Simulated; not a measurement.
# 2H-MoSSe bilayer (AA) in a perpendicular field

Wanted: the out-of-plane response of the 2H-MoSSe bilayer (AA). A positive field points along +c.

Program: an electronic-structure code. Level of theory: plane-wave DFT, PBE-D3(BJ), built-in PAW, in the first sound run; inputs show where later runs differ. Results are calculated unless marked as measured.

## 1. The structure

The cell holds 6 atoms: 2 Se, 2 Mo and 2 S. Cell: a = 3.250 Å, b = 3.250 Å, c = 50.636 Å, α = 90.0°, β = 90.0°, γ = 120.0°. Regions: layer 1: 2H-MoSSe, 3 atoms (1 Se, 1 Mo and 1 S); layer 2: 2H-MoSSe, 3 atoms (1 Se, 1 Mo and 1 S). Vacuum lies along c.

## 2. Relaxation

The starting cell is a guess, so the in-plane lattice and the atoms are relaxed first, with the slab cut off from its images along the normal.

Input file input.yaml:

```yaml
crystal:
  lattice:
    - [3.25, 0.0, 0.0]
    - [-1.625, 2.8145825623, 0.0]
    - [0.0, 0.0, 50.6361427554]
  atoms:
    - { symbol: Se, position: [0.3333333333, 0.6666666667, 0.4028742888] }
    - { symbol: Mo, position: [0.0, 0.0, 0.4385884125] }
    - { symbol: S, position: [0.3333333333, 0.6666666667, 0.469883172] }
    - { symbol: Se, position: [0.3333333333, 0.6666666667, 0.530116828] }
    - { symbol: Mo, position: [0.0, 0.0, 0.5658309517] }
    - { symbol: S, position: [0.3333333333, 0.6666666667, 0.5971257112] }
  periodic: [true, true, false]
kpoints:
  mp_grid: { grid: [12, 12, 1] }
hamiltonian:
  xc: pbe
  dispersion: d3bj
scf:
  occupations: { method: fermi_dirac, width: 0.05 }
  convergence: { dr2_threshold: 1.0e-09 }
relax:
  f_tol: 0.004
  max_steps: 90
  cell: {}
output:
  write_potential: true
  write_density: true
  volumetric_format: npy
```

The run is started by

```bash
dft run input.yaml --threads 4 --pin off --max-ram 6144MiB --backend cpu --events-out ev --progress --plain --runs-dir out
```

Numbers of over 12 decimals in the logs are rounded to 6 here.

The log of the run:

```text
Warning: relax.cell: scf.convergence.dr2_threshold = 1e-9 eV is looser than the 1.5248839739e-10 eV advised for a relaxation that steers and ends on the stress (1e-10 eV for each atom of the cell: 6, times the square of relax.cell.stress_2d_tol = 0.05 N/m over 19.8 Å (the atoms' height at the walk's start and 5 Å past either face), 2.521e-2 GPa, over a crystal's default 0.05). What an SCF threshold leaves in a stress goes as its square root, and in the free energy as the threshold itself, and one threshold admits the most on a small cell: [figures from the program's tests cut] Set scf.convergence.dr2_threshold to 1.5248839739e-10 eV or tighter. [rest of the remark cut]
Engine: dft, x86_64-unknown-linux-gnu
Pseudopotentials: kind: paw
Pseudopotential: Se, paw, valence charge 16, recommended cutoff 420 eV (normal), Se.paw
Pseudopotential: Mo, paw, valence charge 14, recommended cutoff 420 eV (normal), Mo.paw
Pseudopotential: S, paw, valence charge 6, recommended cutoff 420 eV (normal), S.paw
Functional definition: PBE
  parameter kappa = 0.804
  parameter beta = 0.066725
  exchange = pbe_x(kappa = kappa, mu = beta*pi^2/3)
  correlation = pbe_c(beta = beta)
Crystal: 6 atoms, lattice volume = 463.189 Å³
Basis set: ecut = 420 eV, 9229 PW (Γ), exchange–correlation on 48×48×720 points (8 copies of the dense FFT grid, shifted against one another)
Bands: 44, of which v1, the nominal top of the filled ones, is band 36 counted from 1 (35 counted from 0)
Symmetry: 6 space group operations
Space group: P3m1 (ITA 156), of the structure as read, at distance tolerance 7.7e-5 Å
k-points: 19 of 144 (time reversal used)
Non-local potential: Se, projectors of the file, l = 0: 2, l = 1: 2, l = 2: 3, l = 3: 1
Non-local potential: Mo, projectors of the file, l = 0: 3, l = 1: 2, l = 2: 2, l = 3: 1
Non-local potential: S, projectors of the file, l = 0: 2, l = 1: 2, l = 2: 2
PAW form: soft (Blöchl's): semilocal exchange-correlation on the pseudo side does not see the compensation charge
PAW one-centre angular grid: Se, 590 points (default); XC on 64 Gauss nodes
PAW one-centre angular grid: Mo, 590 points (default); XC on 64 Gauss nodes
PAW one-centre angular grid: S, 110 points (default); XC on 64 Gauss nodes
Initial density: superposition of atomic densities (neutral atoms: chi_scale 0, normalization atom), corrected by the library's trained network
Initial wavefunctions: pseudopotential atomic-orbital guess
Functional: x = pbe(κ = 0.804, μ = 0.219515), c = pbe(β = 0.066725)
SCF iter   1: F=—  HF=-22660.804122 eV  |F-HF|=—  |Δ(HF+E_count)|=         —  Δρ=3.54e-3  dr2=3.25e-1  ethr=1.77e-3  ⟨swp⟩=16.7  Hψ=5314  notcnv=0
preconditioner: auto → Resta (q_TF=auto, 2.001 Å⁻¹)  ε∞=2.9  [insulator: Δε(μ)=0.710 eV  Ē_g=7.563 eV  σ=0.050 eV  W_gap=1.00  n_scr=32 (ndim 8)  ℏωp=10.4 eV  f_vac=0.733  D(μ)=0.00/eV (n_scr^D=0)  ε∞_Penn≈2.9  vacuum switching on, ρ_ref=4.1e-3 e/Å³]
SCF iter   2: F=—  HF=-22660.852256 eV  |F-HF|=—  |Δ(HF+E_count)|=   4.81e-2  Δρ=4.26e-3  dr2=8.93e-1  ethr=4.52e-4  ⟨swp⟩=4.3  Hψ=1818  notcnv=0  defer=27  recentre
SCF iter   3: F=—  HF=-22660.789111 eV  |F-HF|=—  |Δ(HF+E_count)|=   6.31e-2  Δρ=1.78e-3  dr2=2.19e-2  ethr=4.52e-4  ⟨swp⟩=3.2  Hψ=2130  notcnv=0  defer=23
SCF iter   4: F=—  HF=-22660.793598 eV  |F-HF|=—  |Δ(HF+E_count)|=   4.49e-3  Δρ=7.27e-4  dr2=1.30e-2  ethr=3.04e-5  ⟨swp⟩=3.2  Hψ=1666  notcnv=0  defer=24
SCF iter   5: F=—  HF=-22660.792614 eV  |F-HF|=—  |Δ(HF+E_count)|=   9.84e-4  Δρ=2.01e-4  dr2=5.03e-4  ethr=1.80e-5  ⟨swp⟩=2.4  Hψ=1043  notcnv=0  defer=24
SCF iter   6: F=—  HF=-22660.792676 eV  |F-HF|=—  |Δ(HF+E_count)|=   6.20e-5  Δρ=1.60e-4  dr2=2.68e-4  ethr=6.98e-7  ⟨swp⟩=3.3  Hψ=1592  notcnv=0  defer=24
SCF iter   7: F=—  HF=-22660.792663 eV  |F-HF|=—  |Δ(HF+E_count)|=   1.31e-5  Δρ=7.85e-5  dr2=5.50e-5  ethr=3.72e-7  ⟨swp⟩=2.8  Hψ=1345  notcnv=0  defer=24
SCF iter   8: F=—  HF=-22660.792704 eV  |F-HF|=—  |Δ(HF+E_count)|=   4.14e-5  Δρ=4.14e-5  dr2=1.45e-5  ethr=7.64e-8  ⟨swp⟩=2.2  Hψ=1247  notcnv=0  defer=24
SCF iter   9: F=—  HF=-22660.792709 eV  |F-HF|=—  |Δ(HF+E_count)|=   4.68e-6  Δρ=2.40e-5  dr2=7.76e-6  ethr=2.01e-8  ⟨swp⟩=3.1  Hψ=1383  notcnv=0  defer=24
SCF iter  10: F=—  HF=-22660.792710 eV  |F-HF|=—  |Δ(HF+E_count)|=   1.29e-6  Δρ=6.00e-6  dr2=2.63e-7  ethr=1.08e-8  ⟨swp⟩=2.8  Hψ=1209  notcnv=0  defer=24
SCF iter  11: F=—  HF=-22660.792574 eV  |F-HF|=—  |Δ(HF+E_count)|=   1.36e-4  Δρ=2.59e-6  dr2=6.06e-8  ethr=3.65e-10  ⟨swp⟩=3.4  Hψ=1803  notcnv=0  defer=23
SCF iter  12: F=—  HF=-22660.792574 eV  |F-HF|=—  |Δ(HF+E_count)|=   4.29e-8  Δρ=1.04e-6  dr2=1.12e-8  ethr=8.41e-11  ⟨swp⟩=3.1  Hψ=1375  notcnv=0  defer=23
SCF iter  13: F=—  HF=-22660.792574 eV  |F-HF|=—  |Δ(HF+E_count)|=   6.53e-9  Δρ=3.58e-7  dr2=1.51e-9  ethr=1.55e-11  ⟨swp⟩=3.0  Hψ=1707  notcnv=0  defer=23
SCF iter  14: F=-22660.792574 eV  HF=-22660.792574 eV  |F-HF|=1.64e-10  |Δ(HF+E_count)|=   1.60e-9  Δρ=1.16e-7  dr2=1.99e-10  ethr=1.39e-12  ⟨swp⟩=11.8  Hψ=5928  notcnv=0
SCF 1 converged in 14 iterations: F = -22660.792574 eV  dr2 = 1.99e-10
  greatest PAW one-centre occupation: 1.000 electrons in one spin orbital (limit 2), on the Se atom at site 3 (counted from 0), in its partial waves of l = 2
relax step   1: F+E_penalty+E_count = -22660.79257376 eV  Δ(F+E_penalty+E_count) = +0.000e0 eV  max|allowed force component| = 1.959e0 eV/Å  Δτ_max = 0.0000 Å  P = -8.176 N/m  Ω = 463.189 Å³  fix = [c, alpha, beta]  reactions: c -0.000 N/m  (14 SCF iters, accepted)
Crystal: 6 atoms, lattice volume = 459.103 Å³
Basis set: ecut = 420 eV, 9097 PW (Γ), exchange–correlation on 48×48×720 points (8 copies of the dense FFT grid, shifted against one another)
Initial density: handed on by an earlier stage of this run
Initial wavefunctions: those handed on with the density
iter 1 solved again at ethr=2.90e-4 eV; its pass at ethr=3.10e-3 eV (dr2=2.09e-1 eV) is discarded
SCF iter   1: F=—  HF=-22661.046820 eV  |F-HF|=—  |Δ(HF+E_count)|=         —  Δρ=5.97e-3  dr2=2.23e-1  ethr=2.90e-4  ⟨swp⟩=2.0  Hψ=5279  notcnv=0
preconditioner: auto → Resta (q_TF=auto, 2.004 Å⁻¹)  ε∞=2.7  [insulator: Δε(μ)=0.537 eV  Ē_g=8.041 eV  σ=0.050 eV  W_gap=0.99  n_scr=32 (ndim 8)  ℏωp=10.4 eV  f_vac=0.738  D(μ)=0.01/eV (n_scr^D=0)  ε∞_Penn≈2.7  vacuum switching on, ρ_ref=4.7e-3 e/Å³]
SCF iter   2: F=—  HF=-22661.030100 eV  |F-HF|=—  |Δ(HF+E_count)|=   1.67e-2  Δρ=3.89e-3  dr2=1.39e-1  ethr=2.90e-4  ⟨swp⟩=3.6  Hψ=1585  notcnv=0
SCF iter   3: F=—  HF=-22661.011035 eV  |F-HF|=—  |Δ(HF+E_count)|=   1.91e-2  Δρ=1.97e-3  dr2=1.41e-2  ethr=1.93e-4  ⟨swp⟩=2.2  Hψ=1150  notcnv=0  defer=8
[...]
SCF iter   9: F=—  HF=-22661.156752 eV  |F-HF|=—  |Δ(HF+E_count)|=   6.38e-5  Δρ=2.55e-5  dr2=5.65e-6  ethr=4.84e-8  ⟨swp⟩=3.8  Hψ=1879  notcnv=0  defer=26
SCF iter  10: F=—  HF=-22661.156616 eV  |F-HF|=—  |Δ(HF+E_count)|=   1.36e-4  Δρ=1.96e-5  dr2=4.73e-6  ethr=7.84e-9  ⟨swp⟩=3.4  Hψ=1610  notcnv=0  defer=26
SCF iter  11: F=—  HF=-22661.156616 eV  |F-HF|=—  |Δ(HF+E_count)|=   4.89e-7  Δρ=3.47e-6  dr2=6.74e-8  ethr=6.57e-9  ⟨swp⟩=2.7  Hψ=1102  notcnv=0  defer=26
SCF iter  12: F=—  HF=-22661.156616 eV  |F-HF|=—  |Δ(HF+E_count)|=   9.04e-8  Δρ=1.23e-6  dr2=1.25e-8  ethr=9.36e-11  ⟨swp⟩=4.0  Hψ=2013  notcnv=0  defer=26
SCF iter  13: F=—  HF=-22661.156616 eV  |F-HF|=—  |Δ(HF+E_count)|=   7.97e-9  Δρ=5.33e-7  dr2=7.97e-9  ethr=1.74e-11  ⟨swp⟩=3.0  Hψ=1677  notcnv=0  defer=26
SCF iter  14: F=-22661.156616 eV  HF=-22661.156616 eV  |F-HF|=8.51e-10  |Δ(HF+E_count)|=  2.76e-10  Δρ=1.96e-7  dr2=3.10e-10  ethr=1.39e-12  ⟨swp⟩=11.0  Hψ=7120  notcnv=0
SCF 3 converged in 14 iterations: F = -22661.156616 eV  dr2 = 3.10e-10
  Residual-converged pass: ⟨swp⟩=1.1  Hψ=926  notcnv=0  max |occ|·‖R‖ = 7.0e-9 eV (tolerance 1.0e-8 eV)  dr2=3.10e-10  dr2_onsite=7.62e-11  max |Δocc| = 9.2e-14
relax step   3: F+E_penalty+E_count = -22661.15661580 eV  Δ(F+E_penalty+E_count) = -1.452e-1 eV  max|allowed force component| = 2.059e-1 eV/Å  Δτ_max = 0.1945 Å  P = -2.122 N/m  Ω = 457.476 Å³  energy of the carried Pulay correction = +1.616e-4 eV  fix = [c, alpha, beta]  reactions: c -0.000 N/m  (14 SCF iters, accepted)
[...]
relax step   4: F+E_penalty+E_count = -22661.16450910 eV  Δ(F+E_penalty+E_count) = -7.893e-3 eV  max|allowed force component| = 1.114e-1 eV/Å  Δτ_max = 0.0589 Å  P = -0.327 N/m  Ω = 453.879 Å³  energy of the carried Pulay correction = +2.644e-4 eV  fix = [c, alpha, beta]  reactions: c -0.000 N/m  (14 SCF iters, accepted)
[...]
relax step   5: F+E_penalty+E_count = -22661.16526016 eV  Δ(F+E_penalty+E_count) = -7.511e-4 eV  max|allowed force component| = 4.902e-2 eV/Å  Δτ_max = 0.0241 Å  P = +0.089 N/m  Ω = 452.851 Å³  energy of the carried Pulay correction = +2.939e-4 eV  fix = [c, alpha, beta]  reactions: c +0.000 N/m  (12 SCF iters, accepted)
[...]
relax step   6: F+E_penalty+E_count = -22661.16533213 eV  Δ(F+E_penalty+E_count) = -7.197e-5 eV  max|allowed force component| = 4.903e-3 eV/Å  Δτ_max = 0.0026 Å  P = -0.004 N/m  Ω = 453.189 Å³  energy of the carried Pulay correction = +2.842e-4 eV  fix = [c, alpha, beta]  reactions: c -0.000 N/m  (9 SCF iters, accepted)
[...]
relax step   7: F+E_penalty+E_count = -22661.16533420 eV  Δ(F+E_penalty+E_count) = -2.065e-6 eV  max|allowed force component| = 1.497e-4 eV/Å  Δτ_max = 0.0003 Å  P = -0.000 N/m  Ω = 453.157 Å³  energy of the carried Pulay correction = +2.851e-4 eV  fix = [c, alpha, beta]  reactions: c -0.000 N/m  (6 SCF iters, accepted)
Initial wavefunctions: pseudopotential atomic-orbital guess (no wavefunctions were taken with the density)
iter 1 solved again at ethr=1.33e-7 eV; its pass at ethr=3.10e-3 eV (dr2=9.54e-5 eV) is discarded
SCF iter   1: F=—  HF=-22661.165175 eV  |F-HF|=—  |Δ(HF+E_count)|=         —  Δρ=1.46e-5  dr2=1.43e-7  ethr=1.33e-7  ⟨swp⟩=6.6  Hψ=9581  notcnv=0
SCF iter   2: F=—  HF=-22661.165033 eV  |F-HF|=—  |Δ(HF+E_count)|=   1.42e-4  Δρ=7.25e-6  dr2=3.52e-8  ethr=1.99e-10  ⟨swp⟩=4.6  Hψ=2497  notcnv=0
SCF iter   3: F=—  HF=-22661.165033 eV  |F-HF|=—  |Δ(HF+E_count)|=   3.11e-8  Δρ=1.62e-6  dr2=2.50e-8  ethr=4.89e-11  ⟨swp⟩=2.9  Hψ=1654  notcnv=0
SCF iter   4: F=—  HF=-22661.165033 eV  |F-HF|=—  |Δ(HF+E_count)|=   1.05e-9  Δρ=9.23e-7  dr2=1.77e-8  ethr=3.48e-11  ⟨swp⟩=2.9  Hψ=1302  notcnv=0
SCF iter   5: F=—  HF=-22661.165033 eV  |F-HF|=—  |Δ(HF+E_count)|=  6.18e-10  Δρ=4.09e-7  dr2=3.07e-9  ethr=2.46e-11  ⟨swp⟩=1.8  Hψ=1101  notcnv=0
SCF iter   6: F=-22661.165033 eV  HF=-22661.165033 eV  |F-HF|=4.84e-10  |Δ(HF+E_count)|=  3.09e-10  Δρ=1.73e-7  dr2=3.01e-10  ethr=1.39e-12  ⟨swp⟩=13.1  Hψ=7045  notcnv=0
SCF 8 converged in 6 iterations: F = -22661.165033 eV  dr2 = 3.01e-10
relax step   8: F+E_penalty+E_count = -22661.16503275 eV  Δ(F+E_penalty+E_count) = +3.015e-4 eV  max|allowed force component| = 9.292e-5 eV/Å  Δτ_max = 0.0000 Å  P = +0.002 N/m  Ω = 453.157 Å³  fix = [c, alpha, beta]  reactions: c +0.000 N/m  stress off target by 2.29e-3 N/m on what of the cell is left free  SCF on the basis re-selected at this cell (its energy is not comparable with the rows above)  (6 SCF iters)
basis re-selected at this cell: Δ(F+E_penalty+E_count) = +3.015e-4 eV, ΔP = +0.003 N/m vs the last step (what re-selecting the basis moved, of the pressure what is left beyond the Pulay correction that the steps carried, after the strain that the cell walked since its last selection, with what the two solves' SCF thresholds leave and, on support functions, any second-order correction that the steps lacked; it is no m [...]
SCF converged after 6 iterations
Free energy (F): -22661.165033 eV
Harris-Foulkes:  -22661.165033 eV  (|F-HF|=4.84e-10)
Internal energy: -22661.165028 eV  (E = F + TS)
E sigma→0 (E₀):  -22661.165030 eV
Entropy (-TS):   -0.000005 eV (-0.001 meV/atom)
Fermi energy:    -4.790665 eV
--- Per-component energies (eV) ---
  E_band       = -2193.323159
  E_kinetic    = 1336.341470
  E_local      = -452511.519284  (includes V_loc(G=0)·N_el)
  E_nonlocal   = -848.929753
  E_hartree    = 225261.202313
  E_xc         = -771.656667
  E_vxc        = -832.031523  (∫ρ·V_xc dr)
  E_paw        = -11425.547240  (= ΣΔE_a)
  E_vpaw       = 140.413277  (= ΣTr[D̂ρ^β])
  E_aug_tail   = -0.001113  (compensation charges beyond the density's cutoff)
  E_ewald      = 216301.188359
  E_disp       = -2.243113  (pairwise vdW)
  E_smearing   = -0.000005  (= −TS)
  E_closure    = 0.000000  (closes the sum)
  Σ components = -22661.165033   (vs F -22661.165033, Δ=0.00e0)
--- Forces (eV/Å), atoms counted from 1 ---
  atom   1  Se     0.00000000    -0.00000000     0.00007822
  atom   2  Mo    -0.00000000     0.00000000    -0.00005585
  atom   3  S      0.00000000    -0.00000000    -0.00002517
  atom   4  Se     0.00000000    -0.00000000     0.00002844
  atom   5  Mo    -0.00000000     0.00000000     0.00006491
  atom   6  S      0.00000000    -0.00000000    -0.00009339
  max |Σ_I F_I| component: 2.83e-6 eV/Å
--- 2D stress c σ (N/m, compression-positive) ---
        0.002292      -0.000000      -0.000000
        0.000000       0.002292      -0.000000
       -0.000000      -0.000000       0.000000
  P = ½ c Tr σ = 0.0023 N/m
--- Band table (eV; the first three rows and the last of 19) ---
  k-point 0: bands = [... 32 lower, -6.4146, -6.4146, -5.9290, -5.2847, -3.0752, -3.0752, -2.7340, -2.7340, ... 4 higher]
  k-point 1: bands = [... 32 lower, -6.5531, -6.4498, -5.8772, -5.3374, -3.2567, -3.1370, -2.9958, -2.7905, ... 4 higher]
  k-point 2: bands = [... 32 lower, -6.7848, -6.5838, -6.0209, -5.5617, -3.8155, -3.4032, -3.2455, -2.9725, ... 4 higher]
  k-point 18: bands = [... 32 lower, -8.1437, -7.3840, -5.9629, -5.2797, -4.2836, -3.5976, -3.1898, -2.5953, ... 4 higher]
  the weakly bound empty levels are not read free of the cell's end (no_gap_told)
--- Relaxed structure (7 steps of the walk, 7 accepted, 1 SCFs on fresh bases) ---
  F+E_penalty+E_count = -22661.16503275 eV   max|allowed force component| = 9.292e-5 eV/Å   (the final SCF, on the basis selected at the relaxed cell)
  cell:  # Å, volume = 453.1572 Å³
    - [3.214614, -2.619092768292679e-18, 0]
    - [-1.607307, 2.783937, 0]
    - [0, 0, 50.6361427554]
  atoms:
    - { symbol: Se, position: [0.333333, 0.666667, 0.400765] }
    - { symbol: Mo, position: [4.66993390268474e-18, -3.700743415524894e-17, 0.434539] }
    - { symbol: S, position: [0.333333, 0.666667, 0.464795] }
    - { symbol: Se, position: [0.333333, 0.666667, 0.535501] }
    - { symbol: Mo, position: [-3.954892060015901e-18, -3.700743415524894e-17, 0.569261] }
    - { symbol: S, position: [0.333333, 0.666667, 0.599558] }
```

Wall time 85 s (4 threads of Intel Xeon Platinum 8488C (Sapphire Rapids), shared host); peak memory 1 GiB.

Relaxation path:

```
step  energy less that of the first step (eV)  largest force component (eV/Å)  volume (Å³)
   1                                   0.0000                          1.9586       463.19
   2                                  -0.2188                          1.4686       459.10
   3                                  -0.3640                          0.2059       457.48
   4                                  -0.3719                          0.1114       453.88
   5                                  -0.3727                          0.0490       452.85
   6                                  -0.3728                          0.0049       453.19
   7                                  -0.3728                          0.0001       453.16
  8*                                  -0.3725                          0.0001       453.16
```

Relaxation steps marked * repeat the geometry before them on a plane-wave basis chosen anew for their cell, so energy and pressure can jump there.

The run keeps the 6 symmetry operations that it works with, so distortions that break them were not tested.

```csv
cell as run,before,after,change
a (Å),3.250,3.215,-1.1 %
b (Å),3.250,3.215,-1.1 %
```

The atoms that moved most (Å, along periodic axes as changes of fractional coordinates times the final cell, across vacuum about the mean position):

| atom | dx | dy | dz | length |
| --- | --- | --- | --- | --- |
| Se4 | 0.000 | 0.000 | 0.273 | 0.273 |
| S3 | 0.000 | 0.000 | -0.258 | 0.258 |
| Mo2 | 0.000 | 0.000 | -0.205 | 0.205 |
| Mo5 | 0.000 | 0.000 | 0.174 | 0.174 |
| S6 | 0.000 | 0.000 | 0.123 | 0.123 |
| Se1 | 0.000 | 0.000 | -0.107 | 0.107 |

Final coordinates:

```xyz
6
Lattice="3.2146 0.0000 0.0000 -1.6073 2.7839 0.0000 0.0000 0.0000 50.6361" Properties=species:S:1:pos:R:3
Se    0.0000    1.8560   20.2932
Mo    0.0000    0.0000   22.0034
S     0.0000    1.8560   23.5354
Se    0.0000    1.8560   27.1157
Mo    0.0000    0.0000   28.8252
S     0.0000    1.8560   30.3593
```

The lattice constant a goes from 3.250 to 3.215 Å.

(Part 1 of 4 ends here.)

[Logs are printed without paths, hosts, clocks, repeated set-up lines and the standing remarks that a program may print on its own settings, such as how far it seeks lower states.]

[Hosts, paths, dates, database ids (printed as entryN), source tags and the programs' standing remarks are cut or masked in the printed files.]

[Maps of the electrostatic potential energy from the program leave out the sawtooth potential of an applied field or a dipole correction, so their vacuum need not be flat; planar profiles and work functions include it.]
